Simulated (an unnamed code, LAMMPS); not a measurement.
**What do other settings change for Cu22Zr78 (at. %) with crystalline order left by the classical run (65 atoms)?**

Density of this cell: 6.69 g/cm³. The cell holds 65 atoms: 14 Cu and 51 Zr. Its edges and angles: a = 11.120 Å, b = 11.120 Å, c = 11.120 Å, α = 90.0°, β = 90.0°, γ = 90.0°. 65 atoms (14 Cu, 51 Zr) placed at random at 6.15 g/cm³, melted at 2200 K for 10 ps at fixed volume with the Finnis-Sinclair Cu-Zr potential (Mendelev, file CuZr_mm.eam.fs of the LAMMPS distribution). Quenched from 2200 K to 300 K at 3 K/ps and zero pressure, held 5 ps, then minimised at fixed cell.

Geometry: as in the input.

Reference run: Kohn-Sham DFT, PBE, PAW (set soft_2), plane waves (unnamed code), cutoff 420 eV, k-mesh 2×2×2, cold smearing of 0.15 eV.

```
r.m.s. force component                           : 0.2294 eV/Å
pressure                                         : -1.051 GPa
spacing of highest filled and lowest empty level : 0.0024 eV
SCF cycles                                       : 11
time                                             : 2.4 min on 4 threads of AMD EPYC 9R45 (Zen 5), shared host
```

Variants, in no order:
A. support functions low
B. Γ point alone
C. functional LDA
D. cutoff 500 eV

Q: Order the variants from the smallest to the largest r.m.s. change of the forces.

D, A, C, B.

| variant | Δ force, r.m.s. (meV/Å) | share of r.m.s. force (%) |
| --- | --- | --- |
| D. cutoff 500 eV | 0.176 | 0.0768 |
| A. support functions low | 0.545 | 0.237 |
| C. functional LDA | 41.1 | 17.9 |
| B. Γ point alone | 127 | 55.3 |

[Logs are printed without paths, hosts, clocks, repeated set-up lines and the standing remarks that a program may print on its own settings, such as how far it seeks lower states.]

[Hosts, paths, dates, database ids (printed as entryN), source tags and the programs' standing remarks are cut or masked in the printed files.]
